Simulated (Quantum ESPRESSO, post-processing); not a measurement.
# KMgF3, cubic perovskite type, strained in the (001) plane, stepped through biaxial strain in the plane, part 2 of 2

Aim: how the results for KMgF3, cubic perovskite type, strained in the (001) plane change with biaxial strain in the plane.

Quantum ESPRESSO 7.5; plane-wave DFT, PBE, GBRV ultrasoft pseudopotentials.

So far. Step 6 (Variable-cell relaxation, -3 %):  The last row is no step: it is a fresh SCF in the final cell with a new plane-wave basis, -0 meV from the row before. Step 9 (Relaxing cell and ions, 3 %):  The last row is no step: it is a fresh SCF in the final cell with a new plane-wave basis, +0 meV from the row before.

### 12. Relaxing cell and ions, 4 %

m8.relax.in reads:

```
&control
  prefix = 'm8.relax'
  outdir = './out'
  pseudo_dir = './pseudo'
  nstep = 40
  forc_conv_thr = 0.001
  calculation = 'vc-relax'
/
&system
  ibrav = 0
  nat = 5
  ntyp = 3
  ecutwfc = 50
  ecutrho = 250
  occupations = 'fixed'
/
&electrons
  conv_thr = 1e-10
  mixing_beta = 0.6
  electron_maxstep = 120
/
&ions
/
&cell
  cell_dofree = 'z'
  press_conv_thr = 0.3
/
ATOMIC_SPECIES
  K   39.0983  k_pbe_v1.4.uspp.F.UPF
  F   18.9984  f_pbe_v1.4.uspp.F.UPF
  Mg  24.3050  mg_pbe_v1.4.uspp.F.UPF
CELL_PARAMETERS angstrom
  4.21563190360000 0.00000000000000 0.00000000000000
  0.00000000000000 4.21563190360000 0.00000000000000
  0.00000000000000 0.00000000000000 4.05349221500000
ATOMIC_POSITIONS crystal
  K   0.000000000000 0.000000000000 0.000000000000
  F   0.500000000000 0.500000000000 0.000000000000
  Mg  0.500000000000 0.500000000000 0.500000000000
  F   0.500000000000 0.000000000000 0.500000000000
  F   0.000000000000 0.500000000000 0.500000000000
K_POINTS automatic
  6 6 6 0 0 0
```

Command:

```console
OMP_NUM_THREADS=1 mpirun -n 4 pw.x -nk 4 -in m8.relax.in > m8.relax.out
```

Run time: 82 s. Hardware: 4 MPI ranks of Arm Neoverse V1, shared host; peak memory 0.46 GiB; 5.5 min of CPU time.

Step by step:

| step | energy less that of the first step (eV) | largest force (eV/Å) | volume (Å³) |
| --- | --- | --- | --- |
| 1 | 0.0000 | 0.0000 | 72.04 |
| 2 | -0.0049 | 0.0000 | 71.71 |
| 3 | -0.0091 | 0.0000 | 71.36 |
| 4 | -0.0129 | 0.0000 | 70.82 |
| 5 | -0.0138 | 0.0000 | 70.41 |
| 6 | -0.0138 | 0.0000 | 70.44 |
| 7 | -0.0134 | 0.0000 | 70.44 |

| conventional cell, symmetrised | before | after | change |
| --- | --- | --- | --- |
| a (Å) | 4.216 | 4.216 | +0.0 % |
| b (Å) | 4.216 | 4.216 | +0.0 % |
| c (Å) | 4.053 | 3.964 | -2.2 % |
| volume (Å³/atom) | 14.41 | 14.09 | -2.2 % |

Final coordinates:

```cif
data_structure
_symmetry_space_group_name_H-M 'P 1'
_symmetry_Int_Tables_number 1
_cell_length_a 4.2156
_cell_length_b 4.2156
_cell_length_c 3.9636
_cell_angle_alpha 90.000
_cell_angle_beta 90.000
_cell_angle_gamma 90.000
_cell_volume 70.44
loop_
_atom_site_label
_atom_site_type_symbol
_atom_site_fract_x
_atom_site_fract_y
_atom_site_fract_z
_atom_site_occupancy
K1 K 0.00000 0.00000 0.00000 1
F2 F 0.50000 0.50000 0.00000 1
Mg3 Mg 0.50000 0.50000 0.50000 1
F4 F 0.50000 0.00000 0.50000 1
F5 F 0.00000 0.50000 0.50000 1
```

 The last row is no step: it is a fresh SCF in the final cell with a new plane-wave basis, +0 meV from the row before.

Numbers from this step:

- free energy: -4474.7950 eV
- valence top, on the run's zero: 1.841 eV

### 13. SCF with pw.x, 4 %

m8.scf.in reads:

```
&control
  prefix = 'm8.scf'
  outdir = './out'
  pseudo_dir = './pseudo'
  calculation = 'scf'
  tprnfor = .true.
/
&system
  ibrav = 0
  nat = 5
  ntyp = 3
  ecutwfc = 40
  ecutrho = 200
  occupations = 'fixed'
  nbnd = 24
/
&electrons
  conv_thr = 1e-09
  mixing_beta = 0.6
  electron_maxstep = 120
/
ATOMIC_SPECIES
  K   39.0983  k_pbe_v1.4.uspp.F.UPF
  F   18.9984  f_pbe_v1.4.uspp.F.UPF
  Mg  24.3050  mg_pbe_v1.4.uspp.F.UPF
CELL_PARAMETERS angstrom
  4.21563190400000 0.00000000000000 0.00000000000000
  0.00000000000000 4.21563190400000 0.00000000000000
  0.00000000000000 0.00000000000000 3.96355719200000
ATOMIC_POSITIONS crystal
  K   0.000000000000 0.000000000000 0.000000000000
  F   0.500000000000 0.500000000000 0.000000000000
  Mg  0.500000000000 0.500000000000 0.500000000000
  F   0.500000000000 0.000000000000 0.500000000000
  F   0.000000000000 0.500000000000 0.500000000000
K_POINTS automatic
  6 6 6 0 0 0
```

Command:

```console
OMP_NUM_THREADS=1 mpirun -n 4 pw.x -nk 4 -in m8.scf.in > m8.scf.out
```

Run time: 10 s. Hardware: 4 MPI ranks; peak memory 0.37 GiB; 41 s of CPU time.

This step gave:

| Quantity | Value |
| --- | --- |
| free energy | -4474.7529 eV |
| conduction bottom, on the run's zero | 8.391 eV |
| gap by band count | 6.550 eV |

### 14. Complex bands with pwcond.x, 4 %

m8.cbs.in reads:

```
&inputcond
  outdir = './out'
  prefixl = 'm8.scf'
  band_file = 'm8.cbs'
  ikind = 0
  ewind = 4.0
  epsproj = 1e-05
  nz1 = 7
  energy0 = 9.45
  denergy = -0.15
/
3
  0.00000000 0.00000000 1.00000000
  0.50000000 0.00000000 1.00000000
  0.50000000 0.50000000 1.00000000
71
```

Command:

```console
OMP_NUM_THREADS=1 mpirun -n 4 pwcond.x -in m8.cbs.in > m8.cbs.out
```

Elapsed: 2.9 min, on 4 MPI ranks; peak memory 0.33 GiB; 12 min of CPU time.

K across = (0, 0) in the cell's reciprocal vectors; values within 0.0025 1/Å of each other count once, columns are sorted by size at each energy, a dash where no further value was kept. The Im kz of the slowest decaying states by energy, zero at the highest filled level of the SCF mesh:

| energy (eV) | decay 1 (Å⁻¹) | decay 2 (Å⁻¹) | decay 3 (Å⁻¹) |
| --- | --- | --- | --- |
| -1.05 | 0.18 | 0.529 | 0.765 |
| -0.75 | 0.245 | 0.623 | 0.842 |
| -0.30 | 0.322 | 0.461 | 0.873 |
| 0.00 | 0.272 | 0.504 | 0.515 |
| 0.45 | 0.395 | 0.644 | 0.66 |
| 0.75 | 0.442 | 0.695 | 0.724 |
| 1.05 | 0.477 | 0.732 | 0.774 |
| 1.50 | 0.511 | 0.771 | 0.83 |
| 1.80 | 0.525 | 0.789 | 0.86 |
| 2.25 | 0.537 | 0.808 | 0.895 |
| 2.55 | 0.54 | 0.816 | 0.901 |
| 3.00 | 0.536 | 0.823 | 0.889 |
| 3.30 | 0.53 | 0.824 | 0.88 |
| 3.60 | 0.519 | 0.824 | 0.869 |
| 4.05 | 0.497 | 0.82 | 0.85 |
| 4.35 | 0.478 | 0.815 | 0.837 |
| 4.80 | 0.441 | 0.804 | 0.813 |
| 5.10 | 0.409 | 0.795 | 0.972 |
| 5.40 | 0.372 | 0.778 | 0.784 |
| 5.85 | 0.299 | 0.748 | 0.765 |
| 6.15 | 0.23 | 0.726 | 0.75 |
| 6.60 | 0.691 | 0.724 | 0.924 |
| 6.90 | 0.664 | 0.704 | 0.913 |
| 7.35 | 0.621 | 0.669 | 0.895 |
| 7.65 | 0.589 | 0.643 | 0.882 |
| 7.95 | 0.553 | 0.613 | 0.869 |
| 8.40 | 0.492 | 0.561 | 0.847 |
| 8.70 | 0.444 | 0.518 | 0.831 |
| 9.15 | 0.353 | 0.439 | 0.805 |
| 9.45 | 0.268 | 0.369 | 0.786 |

### 15. The series side by side

The series in one table, energies over the lowest:

| biaxial strain in the plane | energy (eV) | gap on the mesh (eV) | peak of the slowest decay at Γ (1/Å) | energy of that peak over the valence top (eV) | peak of the slowest decay at (1/2, 0) (1/Å) |
| --- | --- | --- | --- | --- | --- |
| -4 % | 0.1045 | 7.287 | 0.542 | 2.85 | - |
| -3 % | 0.0567 | 7.208 | 0.543 | 2.85 | - |
| -2 % | 0.0243 | 7.125 | 0.543 | 2.85 | - |
| -1 % | 0.0057 | 7.038 | 0.543 | 2.85 | - |
| 0 % | 0.0000 | 6.948 | 0.542 | 2.7 | - |
| 1 % | 0.0050 | 6.847 | 0.542 | 2.7 | - |
| 2 % | 0.0208 | 6.748 | 0.542 | 2.7 | - |
| 3 % | 0.0453 | 6.649 | 0.541 | 2.55 | - |
| 4 % | 0.0787 | 6.55 | 0.54 | 2.55 | 0.866 |

### 16. A check by hand

Within ±2 % E = 56.8 eV × ε². With E = V M ε² for equal strain along both axes, M = 56.8/66.60 Å³ × 160.2 = 137 GPa.

### 17. Results

| Item | Value |
| --- | --- |
| gap on the mesh, at -4 % and at 4 % | 7.29, 6.55 eV |
| peak of the slowest decay at Γ, at -4 % and at 4 % | 0.54, 0.54 1/Å |
| energy of that peak over the valence top, at -4 % and at 4 % | 2.85, 2.55 eV |
| biaxial modulus, with c free | 137 GPa |

What this shows: The series holds 9 members; biaxial modulus, with c free: 137 GPa (PBE, GBRV ultrasoft). From -4 % to 4 % the gap on the mesh falls from 7.29 to 6.55 eV. From -4 % to 4 % the peak of the slowest decay at Γ stays within 0.003 1/Å. From -4 % to 4 % the energy of that peak over the valence top falls from 2.85 to 2.55 eV. Atoms keep their symmetric sites, so polar or tilted distortions are left out; semilocal gaps and decay constants are too small; no spin-orbit coupling; three points across.

[Logs are printed without paths, hosts, clocks, repeated set-up lines and the standing remarks that a program may print on its own settings, such as how far it seeks lower states.]

[Hosts, paths, dates, database ids (printed as entryN), source tags and the programs' standing remarks are cut or masked in the printed files.]

[Maps of the electrostatic potential energy from the unnamed code leave out the sawtooth potential of an applied field or a dipole correction, so their vacuum need not be flat; planar profiles and work functions include it.]
